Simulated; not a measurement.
**Ba on W(100): change of the work function**

Wanted: Δφ(θ) for Ba/W(100), starting from the top site.

Method: plane-wave DFT, PBE, built-in PAW, in the first sound run; inputs show where later runs differ.

### 1. Set-up

The cell holds 5 atoms: 5 W. Cell: a = 3.160 Å, b = 3.160 Å, c = 24.320 Å, α = 90.0°, β = 90.0°, γ = 90.0°. Vacuum lies along c.

### 2. The clean slab

The bare slab comes first, as the zero from which every change is counted. The two lowest layers are held at bulk places and the upper ones relax. The dipole correction removes the false field that a one-sided slab makes across the periodic vacuum, so each face gets a flat vacuum level of its own.

The input, input.yaml:

```yaml
crystal:
  lattice:
    - [3.16, 0.0, 0.0]
    - [0.0, 3.16, 0.0]
    - [0.0, 0.0, 24.32]
  atoms:
    - { symbol: W, position: [0.0, 0.0, 0.3700657895] }
    - { symbol: W, position: [0.5, 0.5, 0.4350328947] }
    - { symbol: W, position: [0.0, 0.0, 0.5] }
    - { symbol: W, position: [0.5, 0.5, 0.5649671053] }
    - { symbol: W, position: [0.0, 0.0, 0.6299342105] }
kpoints:
  mp_grid: { grid: [10, 10, 1] }
hamiltonian:
  xc: pbe
scf:
  occupations: { method: fermi_dirac, width: 0.1 }
  convergence: { dr2_threshold: 1.0e-08 }
efield:
  axis: 3
  dipole_correction: true
  ramp_position: 0.97
  ramp_width: 0.06
relax:
  f_tol: 0.02
  max_steps: 60
  constraints: [{ sites: [0, 1] }]
output:
  write_potential: true
  write_density: true
  volumetric_format: npy
```

The run is started by

```sh
$ dft run input.yaml --threads 4 --pin off --max-ram 12288MiB --backend cpu --events-out ev --progress --plain --runs-dir out
```

Numbers of over 12 decimals in the logs are rounded to 6 here.

What it wrote:

```text
Engine: dft, aarch64-unknown-linux-gnu
Pseudopotentials: kind: paw
Pseudopotential: W, paw, valence charge 14, recommended cutoff 420 eV (normal), W.paw
Functional definition: PBE
  parameter kappa = 0.804
  parameter beta = 0.066725
  exchange = pbe_x(kappa = kappa, mu = beta*pi^2/3)
  correlation = pbe_c(beta = beta)
Crystal: 5 atoms, lattice volume = 242.850 Å³
Basis set: ecut = 420 eV, 4785 PW (Γ), exchange–correlation on 48×48×360 points (8 copies of the dense FFT grid, shifted against one another)
Bands: 42, of which v1, the nominal top of the filled ones, is band 35 counted from 1 (34 counted from 0)
Symmetry: 8 space group operations
k-points: 21 of 100
Non-local potential: W, projectors of the file, l = 0: 3, l = 1: 2, l = 2: 2, l = 3: 1
PAW form: soft (Blöchl's): semilocal exchange-correlation on the pseudo side does not see the compensation charge
PAW one-centre angular grid: W, 590 points (default); XC on 64 Gauss nodes
Initial density: superposition of atomic densities (neutral atoms: chi_scale 0, normalization atom), corrected by the library's trained network
Initial wavefunctions: pseudopotential atomic-orbital guess
Functional: x = pbe(κ = 0.804, μ = 0.219515), c = pbe(β = 0.066725)
SCF iter   1: F=—  HF=-51918.943698 eV  |F-HF|=—  |Δ(HF+E_count)|=         —  Δρ=5.77e-3  dr2=2.38e-1  ethr=1.77e-3  p=0.000 e·Å  D=6.81e-15 V/Å  ΔV_dip=-0.00 eV  dr2_dipole=4.80e-8  V_vac-E_F(+/−)=4.36/4.36 eV  ⟨swp⟩=8.6  Hψ=4224  notcnv=0
efield: sawtooth ramp at fractional position 0.9700 (set: `efield.ramp_position`, or a place that a band, a saddle search or an elastic batch's reference lends), width 0.0600; the density the first Hamiltonian is built on has a dipole p = 0.000 e·Å; the dipole correction subtracts the counter field D = 6.81e-15 V/Å, which shifts the + side's vacuum level by -0.00 eV against the − side's; the planar-averaged density in the ramp window peaks in size at 1.3e-5 e/Å³
preconditioner: auto → LDOS  [metal: Δε(μ)=0.051 eV  Ē_g=4.216 eV  σ=0.100 eV  W_gap=0.13  n_scr=44 (ndim 8)  ℏωp=13.1 eV  f_vac=0.578  D(μ)=6.66/eV (n_scr^D=44)  β→1.0]
SCF iter   2: F=—  HF=-51918.927677 eV  |F-HF|=—  |Δ(HF+E_count)|=   1.60e-2  Δρ=4.23e-3  dr2=9.92e-2  ethr=3.40e-4  p=-0.000 e·Å  D=-4.49e-6 V/Å  ΔV_dip=0.00 eV  dr2_dipole=1.54e-7  V_vac-E_F(+/−)=4.27/4.27 eV  ⟨swp⟩=2.3  Hψ=1521  notcnv=0
SCF iter   3: F=—  HF=-51918.917963 eV  |F-HF|=—  |Δ(HF+E_count)|=   9.71e-3  Δρ=1.05e-3  dr2=7.66e-3  ethr=1.42e-4  p=-0.000 e·Å  D=-1.75e-6 V/Å  ΔV_dip=0.00 eV  dr2_dipole=1.25e-8  V_vac-E_F(+/−)=4.27/4.27 eV  ⟨swp⟩=2.0  Hψ=1340  notcnv=0
SCF iter   4: F=—  HF=-51918.918182 eV  |F-HF|=—  |Δ(HF+E_count)|=   2.18e-4  Δρ=3.29e-4  dr2=3.65e-4  ethr=1.09e-5  p=-0.000 e·Å  D=-2.82e-8 V/Å  ΔV_dip=0.00 eV  dr2_dipole=3.84e-10  V_vac-E_F(+/−)=4.25/4.25 eV  ⟨swp⟩=2.4  Hψ=1204  notcnv=0
SCF iter   5: F=—  HF=-51918.918262 eV  |F-HF|=—  |Δ(HF+E_count)|=   8.08e-5  Δρ=1.30e-4  dr2=2.94e-5  ethr=5.22e-7  p=-0.000 e·Å  D=-2.97e-7 V/Å  ΔV_dip=0.00 eV  dr2_dipole=3.48e-10  V_vac-E_F(+/−)=4.24/4.24 eV  ⟨swp⟩=3.0  Hψ=1372  notcnv=0
SCF iter   6: F=—  HF=-51918.918296 eV  |F-HF|=—  |Δ(HF+E_count)|=   3.34e-5  Δρ=4.90e-5  dr2=6.88e-6  ethr=4.21e-8  p=-0.000 e·Å  D=-2.04e-8 V/Å  ΔV_dip=0.00 eV  dr2_dipole=2.81e-12  V_vac-E_F(+/−)=4.24/4.24 eV  ⟨swp⟩=2.8  Hψ=1605  notcnv=0
SCF iter   7: F=—  HF=-51918.918591 eV  |F-HF|=—  |Δ(HF+E_count)|=   2.95e-4  Δρ=1.24e-5  dr2=3.01e-7  ethr=9.83e-9  p=0.000 e·Å  D=5.29e-8 V/Å  ΔV_dip=-0.00 eV  dr2_dipole=5.86e-12  V_vac-E_F(+/−)=4.24/4.24 eV  ⟨swp⟩=2.6  Hψ=1584  notcnv=0
SCF iter   8: F=—  HF=-51918.918592 eV  |F-HF|=—  |Δ(HF+E_count)|=   1.14e-6  Δρ=3.04e-6  dr2=3.21e-8  ethr=4.30e-10  p=0.000 e·Å  D=4.85e-8 V/Å  ΔV_dip=-0.00 eV  dr2_dipole=3.49e-14  V_vac-E_F(+/−)=4.24/4.24 eV  ⟨swp⟩=3.0  Hψ=1722  notcnv=0
SCF iter   9: F=-51918.918592 eV  HF=-51918.918592 eV  |F-HF|=9.36e-9  |Δ(HF+E_count)|=   8.29e-8  Δρ=9.99e-7  dr2=7.32e-9  ethr=1.43e-11  p=0.000 e·Å  D=6.39e-9 V/Å  ΔV_dip=-0.00 eV  dr2_dipole=2.63e-12  V_vac-E_F(+/−)=4.24/4.24 eV  ⟨swp⟩=11.3  Hψ=6762  notcnv=0
SCF 1 converged in 9 iterations: F = -51918.918592 eV  dr2 = 7.32e-9
  greatest PAW one-centre occupation: 1.000 electrons in one spin orbital (limit 2), on the W atom at site 4 (counted from 0), in its partial waves of l = 0
relax step   1: F+E_penalty+E_count = -51918.91859229 eV  Δ(F+E_penalty+E_count) = +0.000e0 eV  max|allowed force component| = 1.639e0 eV/Å  Δτ_max = 0.0000 Å  (9 SCF iters, accepted)
Initial density: handed on by an earlier stage of this run
Initial wavefunctions: those handed on with the density
SCF iter   1: F=—  HF=-51918.879997 eV  |F-HF|=—  |Δ(HF+E_count)|=         —  Δρ=1.51e-2  dr2=5.56e0  ethr=3.10e-3  p=-0.000 e·Å  D=-1.18e-7 V/Å  ΔV_dip=0.00 eV  dr2_dipole=1.66e0  V_vac-E_F(+/−)=4.29/4.29 eV  ⟨swp⟩=6.5  Hψ=2745  notcnv=0
efield: sawtooth ramp at fractional position 0.9700 (set: `efield.ramp_position`, or a place that a band, a saddle search or an elastic batch's reference lends), width 0.0600; the density the first Hamiltonian is built on has a dipole p = -0.000 e·Å; the dipole correction subtracts the counter field D = -1.18e-7 V/Å, which shifts the + side's vacuum level by +0.00 eV against the − side's; the planar-averaged density in the ramp window peaks in size at 1.6e-6 e/Å³
preconditioner: auto → LDOS  [metal: Δε(μ)=0.005 eV  Ē_g=4.376 eV  σ=0.100 eV  W_gap=0.01  n_scr=44 (ndim 8)  ℏωp=13.1 eV  f_vac=0.587  D(μ)=5.22/eV (n_scr^D=14)  β→1.0]
SCF iter   2: F=—  HF=-51918.741159 eV  |F-HF|=—  |Δ(HF+E_count)|=   1.39e-1  Δρ=5.15e-3  dr2=4.53e-1  ethr=3.10e-3  p=0.010 e·Å  D=7.19e-3 V/Å  ΔV_dip=-0.17 eV  dr2_dipole=4.88e-2  V_vac-E_F(+/−)=4.03/4.20 eV  ⟨swp⟩=2.5  Hψ=1370  notcnv=0
SCF iter   3: F=—  HF=-51918.718245 eV  |F-HF|=—  |Δ(HF+E_count)|=   2.29e-2  Δρ=2.20e-3  dr2=7.77e-2  ethr=6.46e-4  p=0.001 e·Å  D=8.05e-4 V/Å  ΔV_dip=-0.02 eV  dr2_dipole=3.64e-3  V_vac-E_F(+/−)=4.21/4.23 eV  ⟨swp⟩=2.6  Hψ=1355  notcnv=0
SCF iter   4: F=—  HF=-51918.711395 eV  |F-HF|=—  |Δ(HF+E_count)|=   6.85e-3  Δρ=4.65e-4  dr2=2.81e-3  ethr=1.11e-4  p=0.004 e·Å  D=2.81e-3 V/Å  ΔV_dip=-0.07 eV  dr2_dipole=7.59e-4  V_vac-E_F(+/−)=4.16/4.23 eV  ⟨swp⟩=2.4  Hψ=1325  notcnv=0
SCF iter   5: F=—  HF=-51918.711062 eV  |F-HF|=—  |Δ(HF+E_count)|=   3.34e-4  Δρ=1.40e-4  dr2=1.27e-4  ethr=4.02e-6  p=0.004 e·Å  D=2.99e-3 V/Å  ΔV_dip=-0.07 eV  dr2_dipole=1.78e-6  V_vac-E_F(+/−)=4.16/4.23 eV  ⟨swp⟩=2.5  Hψ=1445  notcnv=0
[...]
SCF iter   5: F=—  HF=-51919.038291 eV  |F-HF|=—  |Δ(HF+E_count)|=   1.21e-4  Δρ=1.03e-4  dr2=4.71e-5  ethr=3.83e-6  p=0.006 e·Å  D=4.72e-3 V/Å  ΔV_dip=-0.11 eV  dr2_dipole=1.69e-6  V_vac-E_F(+/−)=4.14/4.25 eV  ⟨swp⟩=2.1  Hψ=1332  notcnv=0
SCF iter   6: F=—  HF=-51919.038293 eV  |F-HF|=—  |Δ(HF+E_count)|=   1.57e-6  Δρ=3.72e-5  dr2=7.12e-6  ethr=6.73e-8  p=0.006 e·Å  D=4.64e-3 V/Å  ΔV_dip=-0.11 eV  dr2_dipole=2.85e-7  V_vac-E_F(+/−)=4.14/4.25 eV  ⟨swp⟩=2.9  Hψ=1694  notcnv=0
SCF iter   7: F=—  HF=-51919.038588 eV  |F-HF|=—  |Δ(HF+E_count)|=   2.96e-4  Δρ=1.66e-5  dr2=1.81e-6  ethr=1.02e-8  p=0.006 e·Å  D=4.57e-3 V/Å  ΔV_dip=-0.11 eV  dr2_dipole=1.37e-7  V_vac-E_F(+/−)=4.14/4.25 eV  ⟨swp⟩=2.2  Hψ=1214  notcnv=0
SCF iter   8: F=—  HF=-51919.038589 eV  |F-HF|=—  |Δ(HF+E_count)|=   2.16e-7  Δρ=4.09e-6  dr2=4.58e-8  ethr=2.59e-9  p=0.006 e·Å  D=4.55e-3 V/Å  ΔV_dip=-0.11 eV  dr2_dipole=3.86e-10  V_vac-E_F(+/−)=4.14/4.25 eV  ⟨swp⟩=2.0  Hψ=1163  notcnv=0
SCF iter   9: F=—  HF=-51919.038589 eV  |F-HF|=—  |Δ(HF+E_count)|=   8.69e-8  Δρ=1.79e-6  dr2=1.89e-8  ethr=1.43e-11  p=0.006 e·Å  D=4.55e-3 V/Å  ΔV_dip=-0.11 eV  dr2_dipole=9.83e-10  V_vac-E_F(+/−)=4.14/4.25 eV  ⟨swp⟩=12.2  Hψ=7250  notcnv=0
SCF iter  10: F=-51919.038589 eV  HF=-51919.038589 eV  |F-HF|=4.23e-9  |Δ(HF+E_count)|=   1.30e-8  Δρ=5.99e-7  dr2=1.70e-9  ethr=1.43e-11  p=0.006 e·Å  D=4.55e-3 V/Å  ΔV_dip=-0.11 eV  dr2_dipole=1.00e-10  V_vac-E_F(+/−)=4.14/4.25 eV  ⟨swp⟩=10.8  Hψ=6273  notcnv=0
SCF 3 converged in 10 iterations: F = -51919.038589 eV  dr2 = 1.70e-9
  greatest PAW one-centre occupation: 1.000 electrons in one spin orbital (limit 2), on the W atom at site 0 (counted from 0), in its partial waves of l = 0
relax step   3: F+E_penalty+E_count = -51919.03858875 eV  Δ(F+E_penalty+E_count) = -1.200e-1 eV  max|allowed force component| = 1.109e-1 eV/Å  Δτ_max = 0.0949 Å  (10 SCF iters, accepted)
SCF iter   1: F=—  HF=-51919.039369 eV  |F-HF|=—  |Δ(HF+E_count)|=         —  Δρ=7.19e-4  dr2=1.77e-2  ethr=2.06e-4  p=0.006 e·Å  D=4.55e-3 V/Å  ΔV_dip=-0.11 eV  dr2_dipole=6.02e-3  V_vac-E_F(+/−)=4.13/4.25 eV  ⟨swp⟩=1.9  Hψ=1348  notcnv=0
efield: sawtooth ramp at fractional position 0.9700 (set: `efield.ramp_position`, or a place that a band, a saddle search or an elastic batch's reference lends), width 0.0600; the density the first Hamiltonian is built on has a dipole p = 0.006 e·Å; the dipole correction subtracts the counter field D = 4.55e-3 V/Å, which shifts the + side's vacuum level by -0.11 eV against the − side's; the planar-averaged density in the ramp window peaks in size at 2.0e-6 e/Å³
preconditioner: auto → LDOS  [metal: Δε(μ)=0.027 eV  Ē_g=4.265 eV  σ=0.100 eV  W_gap=0.07  n_scr=44 (ndim 8)  ℏωp=13.1 eV  f_vac=0.582  D(μ)=6.19/eV (n_scr^D=44)  β→1.0]
SCF iter   2: F=—  HF=-51919.039121 eV  |F-HF|=—  |Δ(HF+E_count)|=   2.48e-4  Δρ=1.91e-4  dr2=2.85e-4  ethr=2.53e-5  p=0.006 e·Å  D=4.61e-3 V/Å  ΔV_dip=-0.11 eV  dr2_dipole=1.17e-5  V_vac-E_F(+/−)=4.14/4.25 eV  ⟨swp⟩=1.2  Hψ=1060  notcnv=0
SCF iter   3: F=—  HF=-51919.039084 eV  |F-HF|=—  |Δ(HF+E_count)|=   3.65e-5  Δρ=1.47e-4  dr2=2.39e-4  ethr=4.07e-7  p=0.006 e·Å  D=4.64e-3 V/Å  ΔV_dip=-0.11 eV  dr2_dipole=1.45e-6  V_vac-E_F(+/−)=4.14/4.25 eV  ⟨swp⟩=3.4  Hψ=1818  notcnv=0
SCF iter   4: F=—  HF=-51919.039064 eV  |F-HF|=—  |Δ(HF+E_count)|=   2.00e-5  Δρ=1.73e-5  dr2=1.82e-6  ethr=3.42e-7  p=0.006 e·Å  D=4.58e-3 V/Å  ΔV_dip=-0.11 eV  dr2_dipole=6.73e-8  V_vac-E_F(+/−)=4.14/4.25 eV  ⟨swp⟩=2.0  Hψ=1140  notcnv=0
SCF iter   5: F=—  HF=-51919.039341 eV  |F-HF|=—  |Δ(HF+E_count)|=   2.76e-4  Δρ=5.75e-6  dr2=1.23e-7  ethr=2.59e-9  p=0.006 e·Å  D=4.55e-3 V/Å  ΔV_dip=-0.11 eV  dr2_dipole=8.20e-9  V_vac-E_F(+/−)=4.14/4.25 eV  ⟨swp⟩=3.0  Hψ=1642  notcnv=0
SCF iter   6: F=—  HF=-51919.039341 eV  |F-HF|=—  |Δ(HF+E_count)|=   2.08e-7  Δρ=2.11e-6  dr2=5.19e-8  ethr=1.43e-11  p=0.006 e·Å  D=4.52e-3 V/Å  ΔV_dip=-0.11 eV  dr2_dipole=1.63e-8  V_vac-E_F(+/−)=4.14/4.25 eV  ⟨swp⟩=12.2  Hψ=7432  notcnv=0
SCF iter   7: F=-51919.039341 eV  HF=-51919.039341 eV  |F-HF|=8.86e-9  |Δ(HF+E_count)|=   6.29e-9  Δρ=8.71e-7  dr2=3.26e-9  ethr=1.43e-11  p=0.006 e·Å  D=4.51e-3 V/Å  ΔV_dip=-0.11 eV  dr2_dipole=1.77e-10  V_vac-E_F(+/−)=4.14/4.25 eV  ⟨swp⟩=9.3  Hψ=6768  notcnv=0
SCF 4 converged in 7 iterations: F = -51919.039341 eV  dr2 = 3.26e-9
relax step   4: F+E_penalty+E_count = -51919.03934085 eV  Δ(F+E_penalty+E_count) = -7.521e-4 eV  max|allowed force component| = 1.137e-2 eV/Å  Δτ_max = 0.0081 Å  (7 SCF iters, accepted)
NSCF: frozen V_eff on 21 k-points
the band table was solved once a step of the walk had ended and its energy, with any forces and stress, was formed, with the checks that follow a solve (4289 applications of the Hamiltonian). They found nothing against the state; the energy, forces and stress were not computed again (output.eigenvalues in the input reference)
WARN: The output density's exchange-correlation potential varies sharply where the density is thin. Do not read a vacuum level from v_tot or v_xc, or from such a field of the output density. On a cell that repeats whose density bears no net charge and no dipole along the vacuum's axis use v_es (v_loc + v_h of the components); under efield.dipole_correction with no amplitude use v_es + v_field, which holds any externa [...]
SCF converged after 7 iterations
Free energy (F): -51919.039341 eV
Harris-Foulkes:  -51919.039341 eV  (|F-HF|=8.86e-9)
Internal energy: -51918.842746 eV  (E = F + TS)
E sigma→0 (E₀):  -51918.941043 eV
Entropy (-TS):   -0.196595 eV (-39.319 meV/atom)
Fermi energy:    4.620243 eV
Dipole field:    D = 0.004493 V/Å  (p = 0.006030 e·Å, saw-weighted, corrected)
Work function:   Φ+ = 4.1402 eV   Φ− = 4.2494 eV
Levels:          The Fermi level and band energies are counted from a zero that moves with the ramp; work functions are not
--- Per-component energies (eV) ---
  E_band       = -1645.525445
  E_kinetic    = 2239.554233
  E_local      = -86120.570797  (includes V_loc(G=0)·N_el)
  E_nonlocal   = 8.038723
  E_hartree    = 42018.601418
  E_xc         = -1327.547464
  E_vxc        = -1184.523890  (∫ρ·V_xc dr)
  E_paw        = -42812.973405  (= ΣΔE_a)
  E_vpaw       = -625.236123  (= ΣTr[D̂ρ^β])
  E_aug_tail   = -0.000292  (compensation charges beyond the density's cutoff)
  E_efield     = 0.000014  (sawtooth field / dipole correction)
  E_vefield    = 0.002352  (∫n·V_field dr)
  E_ewald      = 34076.054825
  E_smearing   = -0.196595  (= −TS)
  E_closure    = 0.000000  (closes the sum)
  Σ components = -51919.039341   (vs F -51919.039341, Δ=0.00e0)
--- Forces (eV/Å), atoms counted from 1 ---
  atom   1  W      0.00000000    -0.00000000     1.20959450
  atom   2  W     -0.00000000    -0.00000000    -1.22296267
  atom   3  W      0.00000000     0.00000000     0.00014571
  atom   4  W      0.00000000    -0.00000000     0.01137142
  atom   5  W      0.00000000    -0.00000000     0.00182161
  max |Σ_I F_I| component: 2.94e-5 eV/Å
--- Band table (eV; the first three rows and the last of 21) ---
  k-point 0: bands = [... 31 lower, 3.9705, 3.9705, 4.2691, 4.4037, 4.5664, 4.7148, 4.7280, 4.7280, ... 3 higher]
  k-point 1: bands = [... 31 lower, 3.9594, 4.0699, 4.0781, 4.2619, 4.4865, 4.7449, 5.3699, 5.3799, ... 3 higher]
  k-point 2: bands = [... 31 lower, 3.7211, 3.7457, 3.8845, 3.9815, 5.0012, 5.2755, 5.4385, 5.6903, ... 3 higher]
  k-point 20: bands = [... 31 lower, 3.6825, 3.6825, 6.3997, 6.3997, 6.4530, 6.5928, 7.0133, 7.0133, ... 3 higher]
--- Relaxed structure (4 steps of the walk, 3 accepted, 0 SCFs on fresh bases) ---
  F+E_penalty+E_count = -51919.03934085 eV   max|allowed force component| = 1.137e-2 eV/Å
  atoms:
    - { symbol: W, position: [0.0, 0.0, 0.3700657895] }
    - { symbol: W, position: [0.500000, 0.500000, 0.435033] }
    - { symbol: W, position: [-1.881749432183087e-19, 0, 0.499874] }
    - { symbol: W, position: [0.500000, 0.500000, 0.567443] }
    - { symbol: W, position: [-5.786327798059582e-18, 0, 0.626065] }
```

It took 22 s on 4 threads of Arm Neoverse V1, shared host; peak memory 0.62 GiB; 84 s of CPU time.

Relaxation path:

```csv
step,energy less that of the first step (eV),largest force component (eV/Å)
1,0.0000,1.6387
2,0.2072,2.8808
3,-0.1200,0.1109
4,-0.1207,0.0114
```

Relaxation step 2 was tried and not accepted.

Forces are held to the 8 operations that the run works with; a distortion that breaks them can't arise in this run.

The atoms that moved most (Å):

| atom | dx | dy | dz | length |
| --- | --- | --- | --- | --- |
| W5 | 0.000 | 0.000 | -0.094 | 0.094 |
| W4 | 0.000 | 0.000 | 0.060 | 0.060 |

Final coordinates:

```cif
data_structure
_symmetry_space_group_name_H-M 'P 1'
_symmetry_Int_Tables_number 1
_cell_length_a 3.1600
_cell_length_b 3.1600
_cell_length_c 24.3200
_cell_angle_alpha 90.000
_cell_angle_beta 90.000
_cell_angle_gamma 90.000
_cell_volume 242.85
loop_
_atom_site_label
_atom_site_type_symbol
_atom_site_fract_x
_atom_site_fract_y
_atom_site_fract_z
_atom_site_occupancy
W1 W 0.00000 0.00000 0.37007 1
W2 W 0.50000 0.50000 0.43503 1
W3 W 0.00000 0.00000 0.49987 1
W4 W 0.50000 0.50000 0.56744 1
W5 W 0.00000 0.00000 0.62606 1
```

Numbers from this step:

- energy at zero smearing: -51918.9410 eV
- work function, upper face: 4.140 eV
- work function, lower face: 4.249 eV
- dipole along the normal: 0.006030 e·Å
- step between the vacuum levels: -0.1093 eV

Running mean over 1.58 Å of the planar mean; the ramp of the sawtooth is left out. Electron's electrostatic potential energy less the Fermi level against z:

| z (Å) | electron's electrostatic potential energy less the Fermi level (eV) |
| --- | --- |
| 3.0 | 4.25 |
| 3.5 | 4.25 |
| 4.0 | 4.25 |
| 4.5 | 4.25 |
| 5.0 | 4.24 |
| 5.5 | 4.22 |
| 6.0 | 4.16 |
| 6.5 | 3.97 |
| 7.0 | 3.41 |
| 7.5 | 1.69 |
| 8.0 | -2.57 |
| 8.5 | -7.98 |
| 9.0 | -11.3 |
| 9.5 | -12.1 |
| 10.0 | -12.3 |
| 10.5 | -12.5 |
| 11.0 | -12.7 |
| 11.5 | -12.7 |
| 12.0 | -12.6 |
| 12.5 | -12.2 |
| 13.0 | -12.0 |
| 13.5 | -12.4 |
| 14.0 | -13.4 |
| 14.5 | -13.9 |
| 15.0 | -13.0 |
| 15.5 | -10.1 |
| 16.0 | -5.09 |
| 16.5 | 0.0723 |
| 17.0 | 2.80 |
| 17.5 | 3.69 |
| 18.0 | 3.99 |
| 18.5 | 4.09 |
| 19.0 | 4.12 |
| 19.5 | 4.13 |
| 20.0 | 4.14 |
| 20.5 | 4.14 |
| 21.0 | 4.14 |

The relaxation took 4 steps and lowered the energy by 0.12 eV; the largest force on the free atoms ends at 0.011 eV/Å.

The work function of the upper face is 4.14 eV.

[end of part 1 of 6]

[Logs are printed without paths, hosts, clocks, repeated set-up lines and the standing remarks that a program may print on its own settings, such as how far it seeks lower states.]

[Hosts, paths, dates, database ids (printed as entryN), source tags and the programs' standing remarks are cut or masked in the printed files.]

[Maps of the electrostatic potential energy from the program leave out the sawtooth potential of an applied field or a dipole correction, so their vacuum need not be flat; planar profiles and work functions include it.]
